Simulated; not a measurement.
# W2C monolayer: modes against uniaxial strain along a, the zigzag direction, with the width clamped

Aim: how do the optical modes of W2C monolayer shift and split under this strain?

Method: DFT PBE, scalar-relativistic, plane waves, PAW; PAW set soft_1.

**1. Starting point**

The cell holds 3 atoms: 1 C and 2 W. Its edges and angles: a = 2.900 Å, b = 2.900 Å, c = 28.600 Å, α = 90.0°, β = 90.0°, γ = 120.0°. Vacuum lies along c. The height across the vacuum is the one that the program set for its solve, not the one typed.

**2. A rough relaxation first**

The start is far from rest, so a relaxation with loose tolerances brings it close first. The program lengthens the typed cell of 20.0 Å along the normal to 28.6 Å, as its cut-off of the electrostatics needs, and moves no atom.

Input file input.yaml:

```yaml
crystal:
  lattice:
    - [2.9, 0.0, 0.0]
    - [-1.45, 2.51147, 0.0]
    - [0.0, 0.0, 20.0]
  atoms:
    - { symbol: C, position: [0.0, 0.0, 0.5] }
    - { symbol: W, position: [0.333333, 0.666667, 0.56] }
    - { symbol: W, position: [0.666667, 0.333333, 0.44] }
  periodic: [true, true, false]
kpoints:
  mp_grid: { grid: [9, 9, 1] }
hamiltonian:
  xc: pbe
  pseudopotentials: { kind: paw, paw: { folder: soft_1 } }
scf:
  occupations: { method: gaussian, width: 0.1 }
output:
  forces: true
  stress: true
  eigenvalues: true
relax:
  adjacent_minimum: "off"
  f_tol: 0.05
  max_steps: 80
  cell: { stress_2d_tol: 0.02 }
```

The run is started by

```sh
$ dft run input.yaml --threads 4 --pin off --max-ram 16384MiB --backend cpu --events-out ev --progress --plain --runs-dir out
```

Numbers of over 12 decimals in the logs are rounded to 6 here.

Log:

```text
[...]
F+E_penalty+E_count = -21019.73371604 eV   max|allowed force component| = 1.295e-3 eV/Å   (the final SCF, on the basis selected at the relaxed cell)
  cell:  # Å, volume = 203.6850 Å³
    - [2.867683, 0, 0]
    - [-1.433842, 2.483487, 0]
    - [0, 0, 28.6]
  atoms:
    - { symbol: C, position: [0, 0, 0.349650] }
    - { symbol: W, position: [0.333333, 0.666667, 0.396291] }
    - { symbol: W, position: [0.666667, 0.333333, 0.303010] }
[key lines of the parts left out:]
SCF converged after 7 iterations
Free energy (F): -21019.733716 eV
Fermi energy:    -5.190260 eV
P = ½ c Tr σ = -0.0046 N/m
```

Wall time 13 s (4 threads of Arm Neoverse V2, shared host); peak memory 0.47 GiB.

Step by step:

```tsv
step	energy less that of the first step (eV)	largest force component (eV/Å)	volume (Å³)
1	0.0000	1.4053	208.30
2	-0.0969	0.2490	218.72
3	-0.1108	0.2106	215.36
4	-0.1339	0.8797	202.83
5	-0.1566	0.4684	206.48
6	-0.1765	0.3425	204.56
7	0.3718	2.0833	188.32
8	-0.1836	0.0756	203.70
9	-0.1839	0.0026	203.56
10	-0.1839	0.0009	203.73
11	-0.1839	0.0014	203.69
12*	-0.1831	0.0013	203.69
```

Relaxation steps marked * repeat the geometry before them on a plane-wave basis chosen anew for their cell, so energy and pressure can jump there. Relaxation step 7 was tried and not accepted.

The run keeps the 12 symmetry operations that it works with, so distortions that break them were not tested.

```tsv
cell as run	before	after	change
a (Å)	2.900	2.868	-1.1 %
b (Å)	2.900	2.868	-1.1 %
```

The atoms that moved most (Å, along periodic axes as changes of fractional coordinates times the final cell, across vacuum about the mean position):

```tsv
atom	dx	dy	dz	length
W3	0.000	0.000	-0.134	0.134
W2	0.000	0.000	0.134	0.134
```

The relaxed structure:

```cif
data_structure
_symmetry_space_group_name_H-M 'P 1'
_symmetry_Int_Tables_number 1
_cell_length_a 2.8677
_cell_length_b 2.8677
_cell_length_c 28.6000
_cell_angle_alpha 90.000
_cell_angle_beta 90.000
_cell_angle_gamma 120.000
_cell_volume 203.69
loop_
_atom_site_label
_atom_site_type_symbol
_atom_site_fract_x
_atom_site_fract_y
_atom_site_fract_z
_atom_site_occupancy
C1 C 0.00000 0.00000 0.34965 1
W2 W 0.33333 0.66667 0.39629 1
W3 W 0.66667 0.33333 0.30301 1
```

Numbers from this step:

* gap on the k-mesh: 0 eV
* area per atom: 2.374 Å²

The relaxation ends with a largest force component of 0.0013 eV/Å.

**3. Bringing the structure to rest**

Harmonic phonons are second derivatives at a point where the forces vanish, and they are wanted at zero stress, so atoms and cell are relaxed first.

Input file input.yaml:

```yaml
crystal:
  lattice:
    - [2.8676834885, 0.0, 0.0]
    - [-1.4338417442, 2.483486751, 0.0]
    - [0.0, 0.0, 28.6]
  atoms:
    - { symbol: C, position: [0.0, 0.0, 0.3496503497] }
    - { symbol: W, position: [0.3333333333, 0.6666666667, 0.3962911893] }
    - { symbol: W, position: [0.6666666667, 0.3333333333, 0.30300951] }
  periodic: [true, true, false]
kpoints:
  mp_grid: { grid: [18, 18, 1] }
hamiltonian:
  xc: pbe
  pseudopotentials: { kind: paw, paw: { folder: soft_1 } }
scf:
  occupations: { method: gaussian, width: 0.1 }
output:
  forces: true
  stress: true
  eigenvalues: true
  write_density: true
  write_potential: true
  elf: true
  volumetric_format: npy
relax:
  adjacent_minimum: "off"
  f_tol: 0.005
  max_steps: 80
  cell: { stress_2d_tol: 0.02 }
```

Log:

```text
[...]
Crystal: 3 atoms, lattice volume = 203.685 Å³
Basis set: ecut = 420 eV, 3983 PW (Γ), exchange–correlation on 40×40×384 points (8 copies of the dense FFT grid, shifted against one another)
Bands: 20, of which v1, the nominal top of the filled ones, is band 16 counted from 1 (15 counted from 0)
Symmetry: 12 space group operations
[...]
k-points: 37 of 324
[...]
SCF iter   1: F=—  HF=-21022.477126 eV  |F-HF|=—  |Δ(HF+E_count)|=         —  Δρ=5.42e-2  dr2=1.35e1  ethr=3.10e-3  ⟨swp⟩=11.6  Hψ=6109  notcnv=0
[...]
SCF iter   9: F=-21019.724581 eV  HF=-21019.724581 eV  |F-HF|=2.72e-8  |Δ(HF+E_count)|=   1.33e-8  Δρ=2.67e-6  dr2=1.06e-8  ethr=3.13e-10  ⟨swp⟩=23.4  Hψ=10114  notcnv=0
SCF 1 converged in 9 iterations: F = -21019.724581 eV  dr2 = 1.06e-8
[...]
relax step   1: F+E_penalty+E_count = -21019.72458130 eV  Δ(F+E_penalty+E_count) = +0.000e0 eV  max|allowed force component| = 9.976e-2 eV/Å  Δτ_max = 0.0000 Å  P = +0.279 N/m  Ω = 203.685 Å³  fix = [c, alpha, beta]  reactions: c +0.000 N/m  (9 SCF iters, dr2 threshold 1.00e-7 eV, accepted)
Crystal: 3 atoms, lattice volume = 205.053 Å³
Basis set: ecut = 420 eV, 3995 PW (Γ), exchange–correlation on 40×40×384 points (8 copies of the dense FFT grid, shifted against one another)
[...]
SCF iter   5: F=-21019.725786 eV  HF=-21019.725786 eV  |F-HF|=1.73e-7  |Δ(HF+E_count)|=   5.68e-7  Δρ=6.25e-6  dr2=1.12e-7  ethr=9.37e-10  ⟨swp⟩=21.2  Hψ=10042  notcnv=0
SCF 2 converged in 5 iterations: F = -21019.725786 eV  dr2 = 1.12e-7
relax step   2: F+E_penalty+E_count = -21019.72578578 eV  Δ(F+E_penalty+E_count) = -1.204e-3 eV  max|allowed force component| = 4.403e-2 eV/Å  Δτ_max = 0.0108 Å  P = -0.337 N/m  Ω = 205.053 Å³  energy of the carried Pulay correction = -2.510e-4 eV  fix = [c, alpha, beta]  reactions: c -0.000 N/m  (5 SCF iters, dr2 threshold 3.00e-7 eV, accepted)
Crystal: 3 atoms, lattice volume = 204.610 Å³
[...]
SCF iter   5: F=-21019.725609 eV  HF=-21019.725609 eV  |F-HF|=1.54e-8  |Δ(HF+E_count)|=   1.57e-7  Δρ=5.73e-6  dr2=7.63e-8  ethr=5.54e-10  ⟨swp⟩=23.1  Hψ=9408  notcnv=0
SCF 3 converged in 5 iterations: F = -21019.725609 eV  dr2 = 7.63e-8
relax step   3: F+E_penalty+E_count = -21019.72560883 eV  Δ(F+E_penalty+E_count) = +1.769e-4 eV  max|allowed force component| = 7.888e-2 eV/Å  Δτ_max = 0.0048 Å  P = +0.537 N/m  Ω = 204.610 Å³  energy of the carried Pulay correction = -1.698e-4 eV  fix = [c, alpha, beta]  (5 SCF iters, dr2 threshold 1.77e-7 eV, rejected (line search))
[...]
relax step   4: F+E_penalty+E_count = -21019.72596330 eV  Δ(F+E_penalty+E_count) = -1.775e-4 eV  max|allowed force component| = 6.332e-4 eV/Å  Δτ_max = 0.0015 Å  P = -0.001 N/m  Ω = 204.856 Å³  energy of the carried Pulay correction = -2.149e-4 eV  fix = [c, alpha, beta]  reactions: c -0.000 N/m  (9 SCF iters, accepted)
[...]
SCF iter   6: F=-21019.726173 eV  HF=-21019.726173 eV  |F-HF|=0.00e0  |Δ(HF+E_count)|=   1.74e-9  Δρ=1.11e-8  dr2=1.74e-13  ethr=1.00e-12  ⟨swp⟩=14.2  Hψ=5637  notcnv=0
SCF 5 converged in 6 iterations: F = -21019.726173 eV  dr2 = 1.74e-13
relax step   5: F+E_penalty+E_count = -21019.72617260 eV  Δ(F+E_penalty+E_count) = -2.093e-4 eV  max|allowed force component| = 6.602e-4 eV/Å  Δτ_max = 0.0000 Å  P = +0.002 N/m  Ω = 204.856 Å³  fix = [c, alpha, beta]  reactions: c +0.000 N/m  stress off target by 2.27e-3 N/m on what of the cell is left free  SCF on the basis re-selected at this cell (its energy is not comparable with the rows above)  (6 SCF iters)
basis re-selected at this cell: Δ(F+E_penalty+E_count) = -2.093e-4 eV, ΔP = +0.004 N/m vs the last step (what re-selecting the basis moved, of the pressure what is left beyond the Pulay correction that the steps carried, after the strain that the cell walked since its last selection, with what the two solves' SCF thresholds leave and, on support functions, any second-order correction that the steps lacked; it is no m [...]
SCF converged after 6 iterations
Free energy (F): -21019.726173 eV
[...]
Internal energy: -21019.719601 eV  (E = F + TS)
E sigma→0 (E₀):  -21019.722887 eV
Entropy (-TS):   -0.006572 eV (-2.191 meV/atom)
Fermi energy:    -5.195853 eV
[...]
--- Forces (eV/Å), atoms counted from 1 ---
  atom   1  C      0.00000000     0.00000000     0.00000000
  atom   2  W      0.00000000     0.00000000    -0.00066017
  atom   3  W      0.00000000    -0.00000000     0.00066017
  max |Σ_I F_I| component: 1.08e-19 eV/Å
--- 2D stress c σ (N/m, compression-positive) ---
        0.002272      -0.000000      -0.000000
       -0.000000       0.002272      -0.000000
       -0.000000      -0.000000       0.000000
  P = ½ c Tr σ = 0.0023 N/m
--- Band table (eV; the first three rows and the last of 37) ---
  k-point 0: bands = [... 12 lower, -8.9202, -6.2010, -6.1390, -5.9977, -5.9977, -3.9454, -3.9454, -3.5807]
  k-point 1: bands = [... 12 lower, -8.8373, -6.3049, -6.1632, -6.0588, -5.8935, -4.2779, -4.1204, -3.5259]
  k-point 2: bands = [... 12 lower, -8.6539, -6.6438, -6.5185, -5.9016, -5.5863, -4.5188, -4.3056, -3.5053]
  k-point 36: bands = [... 12 lower, -6.7130, -6.6241, -6.6241, -5.9627, -3.4762, -3.4762, -2.2677, -2.2677]
--- Relaxed structure (4 steps of the walk, 3 accepted, 1 SCFs on fresh bases) ---
[...]
cell:  # Å, volume = 204.8560 Å³
    - [2.875915, -2.895051341474056e-11, 0]
    - [-1.437957, 2.490615, 0]
    - [0, 0, 28.6]
  atoms:
    - { symbol: C, position: [0, 0, 0.349650] }
    - { symbol: W, position: [0.333333, 0.666667, 0.395861] }
    - { symbol: W, position: [0.666667, 0.333333, 0.303440] }
```

It took 14 s on 4 threads; peak memory 0.55 GiB.

Step by step:

```tsv
step	energy less that of the first step (eV)	largest force component (eV/Å)	volume (Å³)
1	0.0000	0.0998	203.69
2	-0.0012	0.0440	205.05
3	-0.0010	0.0789	204.61
4	-0.0014	0.0006	204.86
5*	-0.0016	0.0007	204.86
```

Relaxation steps marked * repeat the geometry before them on a plane-wave basis chosen anew for their cell, so energy and pressure can jump there. Relaxation step 3 was tried and not accepted.

The run keeps the 12 symmetry operations that it works with, so distortions that break them were not tested.

```tsv
cell as run	before	after	change
a (Å)	2.868	2.876	+0.3 %
b (Å)	2.868	2.876	+0.3 %
```

The atoms that moved most (Å, along periodic axes as changes of fractional coordinates times the final cell, across vacuum about the mean position):

```tsv
atom	dx	dy	dz	length
W3	0.000	0.000	0.012	0.012
W2	0.000	0.000	-0.012	0.012
```

Final coordinates:

```xyz
3
Lattice="2.8759 0.0000 0.0000 -1.4380 2.4906 0.0000 0.0000 0.0000 28.6000" Properties=species:S:1:pos:R:3
C     0.0000    0.0000   10.0000
W     0.0000    1.6604   11.3216
W     1.4380    0.8302    8.6784
```

This step gave:

```
area per atom : 2.388 Å²
```

Electrostatic potential energy in the ac plane at fractional y = 0.000, with atoms of C within 0.2 Å of it. With pseudopotentials it is smooth inside the atoms' cores, unlike the true potential.

Ten even steps from '_' (-26 eV) to '@' (0 eV), each cell a mean:
```
@@@@@@@@@@@@@@@@@@@@@@@@@@@@@@
@@@@@@@@@@@@@@@@@@@@@@@@@@@@@@
@@@@@@@@@@@@@@@@@@@@@@@@@@@@@@
@@@@@@@@@@@@@@@@@@@@@@@@@@@@@@
@@@@@@@@@@@@@@@@@@@@@@@@@@@@@@
@@@@@@@@@@@@@@@@@@@@@@@@@@@@@@
@@@@@@@@@@@@@@@@@@@@@@@@@@@@@@
@@@@@@@@@@@@@@@@@@@@@@@@@@@@@@
@@@@@@@@@@@@@@@@@@@@@@@@@@@@@@
@@@@@@@@@@@@@@@@@@@@@@@@@@@@@@
@@@@@@@@@@@@@@@@@@@@@@@@@@@@@@
@@@@@@@@@@@@@@@@@@@@@@@@@@@@@@
@@@@@@@@@@@@@@@@@@@@@@@@@@@@@@
@@@@@@%%%%####****####%%%%@@@@
####****==::..____..::==****##
______..++************++..____
********==::..____..::==******
@@@@@@%%%%##********##%%%%@@@@
@@@@@@@@@@@@@@@@@@@@@@@@@@@@@@
@@@@@@@@@@@@@@@@@@@@@@@@@@@@@@
@@@@@@@@@@@@@@@@@@@@@@@@@@@@@@
@@@@@@@@@@@@@@@@@@@@@@@@@@@@@@
@@@@@@@@@@@@@@@@@@@@@@@@@@@@@@
@@@@@@@@@@@@@@@@@@@@@@@@@@@@@@
```
Columns run along a (2.9 Å; values clipped at the 3rd and 97th percentile), rows up along c (28.6 Å). Atoms in or near the plane, at fractional coordinates: C at (0.00, 0.35).

Valence density in the ac plane at fractional y = 0.000, with atoms of C within 0.2 Å of it. It is the smooth field of the valence electrons, not physical close to the nuclei.

Ten steps, logarithmic in the rise over the least value, from '_' (0.0 e/Å³) to '@' (1.6 e/Å³), each cell a mean:
```
______________________________
______________________________
______________________________
______________________________
______________________________
______________________________
______________________________
______________________________
______________________________
______________________________
______________________________
______________________________
..............................
==++++++++++++++++++++++++++++
##########%%%%@@@@%%%%########
@@@@@@@@%%####****####%%@@@@@@
##########%%%%@@@@%%%%########
++++++++++++********++++++++++
..............................
______________________________
______________________________
______________________________
______________________________
______________________________
```
Columns run along a (2.9 Å), rows up along c (28.6 Å). Atoms in or near the plane, at fractional coordinates: C at (0.00, 0.35).

ELF in the ac plane at fractional y = 0.000, with atoms of C within 0.2 Å of it. It is the smooth field of the valence electrons, not physical close to the nuclei.

Values, 24 rows by 15 columns, each cell a mean:
```
0.00 0.00 0.00 0.00 0.00 0.00 0.00 0.00 0.00 0.00 0.00 0.00 0.00 0.00 0.00
0.00 0.00 0.00 0.00 0.00 0.00 0.00 0.00 0.00 0.00 0.00 0.00 0.00 0.00 0.00
0.00 0.00 0.00 0.00 0.00 0.00 0.00 0.00 0.00 0.00 0.00 0.00 0.00 0.00 0.00
0.00 0.00 0.00 0.00 0.00 0.00 0.00 0.00 0.00 0.00 0.00 0.00 0.00 0.00 0.00
0.00 0.00 0.00 0.00 0.00 0.00 0.00 0.00 0.00 0.00 0.00 0.00 0.00 0.00 0.00
0.00 0.00 0.00 0.00 0.00 0.00 0.00 0.00 0.00 0.00 0.00 0.00 0.00 0.00 0.00
0.00 0.00 0.00 0.00 0.00 0.00 0.00 0.00 0.00 0.00 0.00 0.00 0.00 0.00 0.00
0.00 0.00 0.00 0.00 0.00 0.00 0.00 0.00 0.00 0.00 0.00 0.00 0.00 0.00 0.00
0.00 0.00 0.00 0.00 0.00 0.00 0.00 0.00 0.00 0.00 0.00 0.00 0.00 0.00 0.00
0.00 0.00 0.00 0.00 0.00 0.00 0.00 0.00 0.00 0.00 0.00 0.00 0.00 0.00 0.00
0.00 0.00 0.00 0.00 0.00 0.00 0.00 0.00 0.00 0.00 0.00 0.00 0.00 0.00 0.00
0.02 0.02 0.02 0.02 0.01 0.01 0.01 0.01 0.01 0.01 0.01 0.01 0.02 0.02 0.02
0.32 0.31 0.27 0.23 0.18 0.14 0.11 0.10 0.10 0.11 0.14 0.18 0.23 0.27 0.31
0.70 0.67 0.61 0.50 0.38 0.28 0.22 0.20 0.20 0.22 0.28 0.38 0.50 0.61 0.67
0.53 0.51 0.44 0.33 0.25 0.26 0.32 0.36 0.36 0.32 0.26 0.25 0.33 0.44 0.51
0.30 0.39 0.62 0.73 0.66 0.48 0.30 0.21 0.21 0.30 0.48 0.66 0.73 0.62 0.39
0.54 0.52 0.45 0.34 0.26 0.26 0.31 0.36 0.36 0.31 0.26 0.26 0.34 0.45 0.52
0.69 0.67 0.61 0.50 0.37 0.28 0.23 0.21 0.21 0.23 0.28 0.37 0.50 0.61 0.67
0.35 0.33 0.30 0.25 0.19 0.15 0.12 0.10 0.10 0.12 0.15 0.19 0.25 0.30 0.33
0.02 0.02 0.02 0.02 0.02 0.01 0.01 0.01 0.01 0.01 0.01 0.02 0.02 0.02 0.02
0.00 0.00 0.00 0.00 0.00 0.00 0.00 0.00 0.00 0.00 0.00 0.00 0.00 0.00 0.00
0.00 0.00 0.00 0.00 0.00 0.00 0.00 0.00 0.00 0.00 0.00 0.00 0.00 0.00 0.00
0.00 0.00 0.00 0.00 0.00 0.00 0.00 0.00 0.00 0.00 0.00 0.00 0.00 0.00 0.00
0.00 0.00 0.00 0.00 0.00 0.00 0.00 0.00 0.00 0.00 0.00 0.00 0.00 0.00 0.00
```
Columns run along a (2.9 Å), rows up along c (28.6 Å). Atoms in or near the plane, at fractional coordinates: C at (0.00, 0.35).

[end of part 1 of 3]

[Logs are printed without paths, hosts, clocks, repeated set-up lines and the standing remarks that a program may print on its own settings, such as how far it seeks lower states.]

[Hosts, paths, dates, database ids (printed as entryN), source tags and the programs' standing remarks are cut or masked in the printed files.]
